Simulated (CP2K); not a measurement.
**Core excitations of 4-carboxypyridine**

Wanted: line positions and strengths at the O K edge of 4-carboxypyridine.

Program: CP2K 2026.2. Level of theory: linear-response TDDFT with core-valence separation, all-electron GAPW. Results are calculated unless marked as measured.

### 1. Set-up

Bond lengths: O1–C2 1.217 Å, C2–O3 1.344 Å, C2–C4 1.480 Å, C4–C5 1.395 Å, C5–C6 1.382 Å, C6–N7 1.350 Å, N7–C8 1.351 Å, C4–C9 1.395 Å, C8–C9 1.383 Å, O3–H10 0.981 Å, C5–H11 1.085 Å, C6–H12 1.087 Å, C8–H13 1.087 Å, C9–H14 1.084 Å. Angles: O1–C2–O3 121.5°, O1–C2–C4 125.7°, O3–C2–C4 112.8°, C2–O3–H10 103.9°, C2–C4–C5 118.2°, C2–C4–C9 122.0°, C5–C4–C9 119.7°, C4–C5–C6 117.9°, C4–C5–H11 121.5°, C6–C5–H11 120.5°, C5–C6–N7 123.6°, C5–C6–H12 121.1°, N7–C6–H12 115.3°, C6–N7–C8 117.1°.

### 2. Relaxing the start structure

The start structure is a rough guess, built from the bonding pattern.

Input file run.inp:

```
&GLOBAL
  PROJECT mol
  RUN_TYPE GEO_OPT
  PRINT_LEVEL LOW
  PREFERRED_DIAG_LIBRARY SCALAPACK
&END GLOBAL
&MOTION
  &GEO_OPT
    OPTIMIZER BFGS
    MAX_ITER 60
    MAX_FORCE 6.0E-4
    MAX_DR 6.0E-3
    RMS_DR 3.0E-3
  &END GEO_OPT
&END MOTION
&FORCE_EVAL
  &DFT
    BASIS_SET_FILE_NAME BASIS_MOLOPT_UZH
    POTENTIAL_FILE_NAME POTENTIAL_UZH
    CHARGE 0
    &MGRID
      CUTOFF 320
      REL_CUTOFF 40
    &END MGRID
    &SCF
      EPS_SCF 1.0E-6
      MAX_SCF 60
    &END SCF
    &XC
      &XC_FUNCTIONAL PBE
      &END XC_FUNCTIONAL
    &END XC
  &END DFT
  &SUBSYS
    &CELL
      ABC 13 13 13
      PERIODIC XYZ
    &END CELL
    &TOPOLOGY
      &CENTER_COORDINATES
      &END CENTER_COORDINATES
    &END TOPOLOGY
    &COORD
      O     2.603500    0.862100   -0.479500
      C     1.868500   -0.003500   -0.042400
      O     2.358400   -1.134400    0.494500
      C     0.389500    0.043400   -0.030200
      C    -0.239300    1.169500   -0.561500
      C    -1.620800    1.207100   -0.547200
      N    -2.390700    0.216200   -0.048500
      C    -1.754800   -0.861700    0.459300
      C    -0.379200   -0.996500    0.492200
      H     3.330500   -1.029200    0.420500
      H     0.330400    1.995100   -0.975300
      H    -2.163300    2.059100   -0.947600
      H    -2.404100   -1.639500    0.851800
      H     0.071500   -1.887700    0.913800
    &END COORD
    &KIND O
      BASIS_SET TZV2P-MOLOPT-PBE-GTH-q6
      POTENTIAL GTH-PBE-q6
    &END KIND
    &KIND C
      BASIS_SET TZV2P-MOLOPT-PBE-GTH-q4
      POTENTIAL GTH-PBE-q4
    &END KIND
    &KIND N
      BASIS_SET TZV2P-MOLOPT-PBE-GTH-q5
      POTENTIAL GTH-PBE-q5
    &END KIND
    &KIND H
      BASIS_SET TZV2P-MOLOPT-PBE-GTH-q1
      POTENTIAL GTH-PBE-q1
    &END KIND
  &END SUBSYS
&END FORCE_EVAL
```

The run is started by

```sh
OMP_NUM_THREADS=2 cp2k.psmp -i run.inp -o run.out
```

Numbers of over 12 decimals in the logs are rounded to 6 here.

The log of the run:

```text
 [... set-up and first SCF ...]
    20 DIIS/Diag.  0.64E-06    1.5     0.00000087       -79.0928240984 -7.39E-13
  *** SCF run converged in    20 steps ***
  Electronic density on regular grids:        -45.9999999869        0.0000000131
  Core density on regular grids:               45.9999999972       -0.0000000028
  Total charge density on r-space grids:        0.0000000104
  Total charge density g-space grids:           0.0000000104
  Overlap energy of the core charge distribution:               3.05292e-06
[...]
Total charge density on r-space grids:        0.0000001027
  Total charge density g-space grids:           0.0000001027
  Overlap energy of the core charge distribution:               2.5997e-06
  Self energy of the core charge distribution:               -194.952663
  Core Hamiltonian energy:                                     58.358759
  Hartree energy:                                              79.195027
  Exchange-correlation energy:                                -21.695946
  Total energy:                                               -79.094820
 ENERGY| Total FORCE_EVAL ( QS ) energy [hartree]            -79.094820
```

Wall time 4.3 min (2 threads of Arm Neoverse V1, shared host); peak memory 1.2 GiB.

The optimisation converged. Bond lengths (Å): O1–C2 1.223, C2–O3 1.376, C2–C4 1.493, C4–C5 1.399, C4–C9 1.401, C5–C6 1.396, C6–N7 1.347, N7–C8 1.345, C8–C9 1.397, O–H 0.979, C–H 1.088 to 1.092.

### 3. O K edge, PBEh(45%), aug-cc-pVDZ

One atom of each bonding pattern is excited: O1 (bonded to C) and O3 (bonded to C and H).

Input file run.inp:

```
&GLOBAL
  PROJECT mol
  RUN_TYPE ENERGY
  PRINT_LEVEL LOW
  PREFERRED_DIAG_LIBRARY SCALAPACK
&END GLOBAL
&FORCE_EVAL
  &DFT
    BASIS_SET_FILE_NAME EMSL_BASIS_SETS
    POTENTIAL_FILE_NAME POTENTIAL
    AUTO_BASIS RI_XAS MEDIUM
    CHARGE 0
    &MGRID
      CUTOFF 300
      REL_CUTOFF 50
      NGRIDS 5
    &END MGRID
    &QS
      METHOD GAPW
    &END QS
    &POISSON
      PERIODIC NONE
      PSOLVER WAVELET
    &END POISSON
    &SCF
      SCF_GUESS ATOMIC
      EPS_SCF 1.0E-07
      MAX_SCF 60
    &END SCF
    &XC
      &XC_FUNCTIONAL
        &HYB_GGA_XC_PBEH
          _BETA 0.45
        &END HYB_GGA_XC_PBEH
      &END XC_FUNCTIONAL
      &HF
        FRACTION 0.45
        &MEMORY
          MAX_MEMORY 4800
        &END MEMORY
      &END HF
    &END XC
    &XAS_TDP
      &DONOR_STATES
        DEFINE_EXCITED BY_INDEX
        ATOM_LIST 1 3
        STATE_TYPES 1s 1s
        N_SEARCH 9
        LOCALIZE
      &END DONOR_STATES
      TAMM_DANCOFF T
      N_EXCITED 30
      GRID O 150 200
      &KERNEL
        RI_REGION 3
        &XC_FUNCTIONAL
          &HYB_GGA_XC_PBEH
            _BETA 0.45
          &END HYB_GGA_XC_PBEH
        &END XC_FUNCTIONAL
        &EXACT_EXCHANGE
          FRACTION 0.45
        &END EXACT_EXCHANGE
      &END KERNEL
    &END XAS_TDP
    &LOCALIZE
    &END LOCALIZE
  &END DFT
  &SUBSYS
    &CELL
      ABC 14 14 14
      PERIODIC NONE
    &END CELL
    &TOPOLOGY
      &CENTER_COORDINATES
      &END CENTER_COORDINATES
    &END TOPOLOGY
    &COORD
      O     2.624926    0.883656   -0.479143
      C     1.892699    0.004555   -0.045803
      O     2.370209   -1.163950    0.500920
      C     0.400542    0.053552   -0.036657
      C    -0.249628    1.173120   -0.567702
      C    -1.644886    1.207382   -0.546990
      N    -2.413524    0.221964   -0.043954
      C    -1.772578   -0.849245    0.457275
      C    -0.382338   -0.984016    0.484986
      H     3.345778   -1.092841    0.449740
      H     0.333954    1.994156   -0.981732
      H    -2.179813    2.068614   -0.953462
      H    -2.407111   -1.643207    0.857958
      H     0.081771   -1.873742    0.904564
    &END COORD
    &KIND O
      BASIS_SET aug-cc-pVDZ
      POTENTIAL ALL
    &END KIND
    &KIND C
      BASIS_SET aug-cc-pVDZ
      POTENTIAL ALL
    &END KIND
    &KIND N
      BASIS_SET aug-cc-pVDZ
      POTENTIAL ALL
    &END KIND
    &KIND H
      BASIS_SET aug-cc-pVDZ
      POTENTIAL ALL
    &END KIND
  &END SUBSYS
&END FORCE_EVAL
```

The log of the run:

```text
[banner, memory and clock lines left out]
 [... set-up lines ...]
 [... banner ...]
 TOTAL NUMBERS AND MAXIMUM NUMBERS
  Total number of            - Atomic kinds:                                   4
                             - Atoms:                                         14
                             - Shell sets:                                    97
                             - Shells:                                       106
                             - Primitive Cartesian functions:                188
                             - Cartesian basis functions:                    270
                             - Spherical basis functions:                    252
  Maximum angular momentum of the orbital basis functions:                     2
 SCF PARAMETERS         Density guess:                                    ATOMIC
                        max_scf:                                              60
                        max_scf_history:                                       0
                        max_diis:                                              4
                        eps_scf:                                        1.00E-07
                        eps_scf_history:                                0.00E+00
                        eps_diis:                                       1.00E-01
                        eps_eigval:                                     1.00E-05
                        level_shift [a.u.]:                             0.000000
                        Mixing method:                           DIRECT_P_MIXING
                        No outer SCF
 Extrapolation method: initial_guess
 Number of electrons:                                                         64
 Number of occupied orbitals:                                                 32
 Number of molecular orbitals:                                                32
 Number of orbital functions:                                                252
 Number of independent orbital functions:                                    252
 SCF WAVEFUNCTION OPTIMIZATION
  Step     Update method      Time    Convergence         Total energy    Change
     1 P_Mix/Diag. 0.40E+00   38.1     3.30677129      -439.0685150654 -4.39E+02
     2 P_Mix/Diag. 0.40E+00    5.8     1.40667803      -437.7096313797  1.36E+00
     3 P_Mix/Diag. 0.40E+00    5.8     0.86536706      -437.0881250484  6.22E-01
     4 P_Mix/Diag. 0.40E+00    5.8     0.52179090      -436.7886058305  3.00E-01
     5 P_Mix/Diag. 0.40E+00    5.8     0.31445394      -436.6361804781  1.52E-01
     6 P_Mix/Diag. 0.40E+00    5.8     0.18872763      -436.5548695844  8.13E-02
     7 P_Mix/Diag. 0.40E+00    5.8     0.11291582      -436.5098676714  4.50E-02
     8 P_Mix/Diag. 0.40E+00    5.8     0.06801928      -436.4842861251  2.56E-02
     9 DIIS/Diag.  0.12E-02    5.8     0.07051463      -436.4694734117  1.48E-02
    10 DIIS/Diag.  0.21E-03    5.8     0.00058302      -436.4480891848  2.14E-02
    11 DIIS/Diag.  0.11E-03    5.9     0.00061901      -436.4480892498 -6.50E-08
    12 DIIS/Diag.  0.78E-04    5.8     0.00039262      -436.4480892985 -4.87E-08
    13 DIIS/Diag.  0.38E-04    5.9     0.00001724      -436.4480893094 -1.08E-08
    14 DIIS/Diag.  0.65E-05    5.8     0.00000707      -436.4480893101 -6.84E-10
    15 DIIS/Diag.  0.17E-05    5.9     0.00000638      -436.4480893101 -3.06E-11
    16 DIIS/Diag.  0.80E-06    5.9     0.00000063      -436.4480893101 -2.90E-12
    17 DIIS/Diag.  0.49E-06    5.9     0.00000074      -436.4480893101 -6.82E-13
    18 DIIS/Diag.  0.26E-06    6.0     0.00000020      -436.4480893101 -7.96E-13
    19 DIIS/Diag.  0.15E-06    5.9     0.00000017      -436.4480893101  2.84E-13
    20 DIIS/Diag.  0.45E-07    5.9     0.00000007      -436.4480893101 -4.55E-13
  *** SCF run converged in    20 steps ***
  Electronic density on regular grids:        -47.2719843732       16.7280156268
  Core density on regular grids:               64.0000000000       -0.0000000000
  Hard and soft densities (Lebedev):         -356.9727029947     -340.2446865598
  Total Rho_soft + Rho1_hard - Rho1_soft      -64.0000008082
  Total charge density (r-space):              -0.0000008082
  Total Rho_soft + Rho0_soft (g-space):        -0.0000009115
  Overlap energy of the core charge distribution:               1.03096e-05
  Self energy of the core charge distribution:               -375.348667
  Core Hamiltonian energy:                                    -62.218880
  Hartree energy:                                             133.063021
  Exchange-correlation energy:                                -13.292931
  Hartree-Fock Exchange energy:                               -25.140701
  GAPW| Exc from hard and soft atomic rho1:                   -19.536559
  GAPW| local Eh = 1 center integrals:                        -73.973383
  Total energy:                                              -436.448089
  !===========================================================================!
  !                              XAS TDP                                      !
  !    Starting TDDFPT driven X-rays absorption spectroscopy calculations     !
  !===========================================================================!
  # Create and initialize the XAS_TDP environment
 LOCALIZE| The spread relative to a set of orbitals is computed
 LOCALIZE| Orbitals to be localized: Those with index between          1 and        9
 LOCALIZE| Spread defined by the Berry phase operator
 LOCALIZE| Optimal unitary transformation generated by Jacobi algorithm
  XAS_TDP| Reference calculation: Restricted Closed-Shell Kohn-Sham
  XAS_TDP| Tamm-Dancoff Approximation (TDA): On
  XAS_TDP| Transition Dipole Representation: VELOCITY
  XAS_TDP| EPS_PGF_XAS: 1.0E-05 (= EPS_PGF_ORB)
  XAS_TDP| EPS_FILTER: 1.0E-10
  XAS_TDP| Radial Grid(s) Info: Kind,  na,  nr
                                   O, 150, 200
  XAS_TDP| RI Region's Radius:  3.00 Ang
  XAS_TDP| XC Kernel Functional(s) used for the kernel:
 [... set-up lines ...]
  XAS_TDP| Exact Exchange Kernel: Yes
  EXACT_EXCHANGE| Scale: 0.450
  EXACT_EXCHANGE| Potential : Coulomb
  EXACT_EXCHANGE| EPS_SCREENING: 1.0E-08
  XAS_TDP| Overlap matrix occupation:  1.00
  # Localizing core orbitals for better identification
    Spread Functional     sum_in -w_i ln(|z_in|^2)    sum_in w_i(1-|z_in|^2)
                          sum_in w_i(1-|z_in|^2)/n
    Initial Spread (Berry) :                 0.8101909843        0.8094610649
                                             0.0899401183
    Localization by iterative Jacobi rotation
    Localization  for spin   1 converged in      2 iterations
    Spread Functional     sum_in -w_i ln(|z_in|^2)    sum_in w_i(1-|z_in|^2)
                          sum_in w_i(1-|z_in|^2)/n
    Total Spread (Berry) :                   0.7684782209        0.7678310331
                                             0.0853145592
  # Diagonalize localized MOs wrt the KS matrix in the subspace of each excited
    atom for better donor state identification.
  # Assign the relevant subset of the    9  lowest energy MOs to excited atoms
                    Associated    Associated        Distance to   MO spread (Ang^2)
  Spin  MO index    atom index     atom kind    MO center (Ang)   -w_i ln(|z_ij|^2)
     1         1             3             O          1.137E-04           1.498E-02
     1         2             1             O          1.315E-04           1.498E-02
  # Integrating the xc kernel on the atomic grids ...
      Excited atom, natoms in RI_REGION:
                 1                    7
                 3                    7
  # Computing the RI 3-center Coulomb integrals ...
  # Computing the RI 3-center Exchange integrals for batch    1(/   1) of 2 atoms of kind: O
  # Start of calculations for donor state of type 1s for atom   1 of kind O
    The following localized MO(s) have been associated with the donor state(s)
    based on the overlap with the components of a minimal STO basis:
                                             Spin   MO index     overlap(sum)
                                                1          2          0.99542
    The next best overlap for spin 1 is 0.00000 for MO with index    1
    Mulliken population analysis retricted to the associated MO(s) yields:
                                                  Spin  MO index     charge
                                                     1         2      0.996
    Calculations done:
    First singlet XAS excitation energy (eV):                526.955718
  # Start of calculations for donor state of type 1s for atom   3 of kind O
    The following localized MO(s) have been associated with the donor state(s)
    based on the overlap with the components of a minimal STO basis:
                                             Spin   MO index     overlap(sum)
                                                1          1          0.99588
    The next best overlap for spin 1 is 0.00000 for MO with index    1
    Mulliken population analysis retricted to the associated MO(s) yields:
                                                  Spin  MO index     charge
                                                     1         1      0.996
    Calculations done:
    First singlet XAS excitation energy (eV):                530.035592
  !===========================================================================!
  !     End of TDDFPT driven X-rays absorption spectroscopy calculations      !
  !===========================================================================!
 ENERGY| Total FORCE_EVAL ( QS ) energy [hartree]           -436.448089
```

The job ended after 2.7 min (2 threads; peak memory 3.4 GiB; 4.9 min of CPU time).

252 basis functions. The leading line of an atom is its first one with 35 % of the strongest within 2.5 eV of its lowest line over the strength cut. The first lines with a strength over 0.0015, states within 0.01 eV together:

```
                  atom  energy (eV)  states  strength, one atom
      O1 (bonded to C)       526.96       1              0.0354
                             531.36       1              0.0021
                             531.86       1              0.0043
                             532.28       1              0.0022
                             534.45       1              0.0046
                             534.83       1              0.0021
                             535.17       1              0.0019
O3 (bonded to C and H)       530.04       1              0.0119
                             531.53       1              0.0203
                             533.41       1              0.0097
                             533.57       1              0.0051
                             534.13       1              0.0057
                             534.42       1              0.0019
                             534.46       1              0.0062
```

On this uncorrected scale the thresholds (GW2X ionisation energy less its shift, from the run below) lie at O1 533.4 and O3 534.9 eV; lines above them are discretised continuum.

Broadened with Gaussians of full width 0.5 eV, alike atoms added (oscillator strength per eV; rows of zeros left out):

```
E (eV)    sum     O1     O3
526.50  0.007  0.007  0.000
526.75  0.042  0.042  0.000
527.00  0.065  0.065  0.000
527.25  0.026  0.026  0.000
527.50  0.003  0.003  0.000
529.50  0.001  0.000  0.001
529.75  0.009  0.000  0.009
530.00  0.022  0.000  0.022
530.25  0.013  0.000  0.013
530.50  0.002  0.000  0.002
531.00  0.003  0.001  0.002
531.25  0.020  0.004  0.016
531.50  0.044  0.006  0.038
531.75  0.031  0.009  0.022
532.00  0.012  0.008  0.003
532.25  0.006  0.006  0.000
532.50  0.004  0.004  0.000
532.75  0.005  0.003  0.002
533.00  0.008  0.003  0.005
533.25  0.021  0.003  0.018
533.50  0.029  0.003  0.026
533.75  0.016  0.002  0.014
534.00  0.018  0.005  0.012
534.25  0.030  0.011  0.019
534.50  0.034  0.013  0.021
534.75  0.036  0.009  0.027
535.00  0.046  0.008  0.038
535.25  0.034  0.009  0.025
535.50  0.018  0.010  0.009
535.75  0.017  0.009  0.008
536.00  0.025  0.010  0.014
536.25  0.036  0.017  0.019
536.50  0.030  0.018  0.012
536.75  0.027  0.021  0.006
```

(Continued in part 2 of 2.)

[Banner, clock and machine lines of the logs are left out without a mark of their own.]

[Logs are printed without paths, hosts, clocks, repeated set-up lines and the standing remarks that a program may print on its own settings, such as how far it seeks lower states.]

[Hosts, paths, dates, database ids (printed as entryN), source tags and the programs' standing remarks are cut or masked in the printed files.]
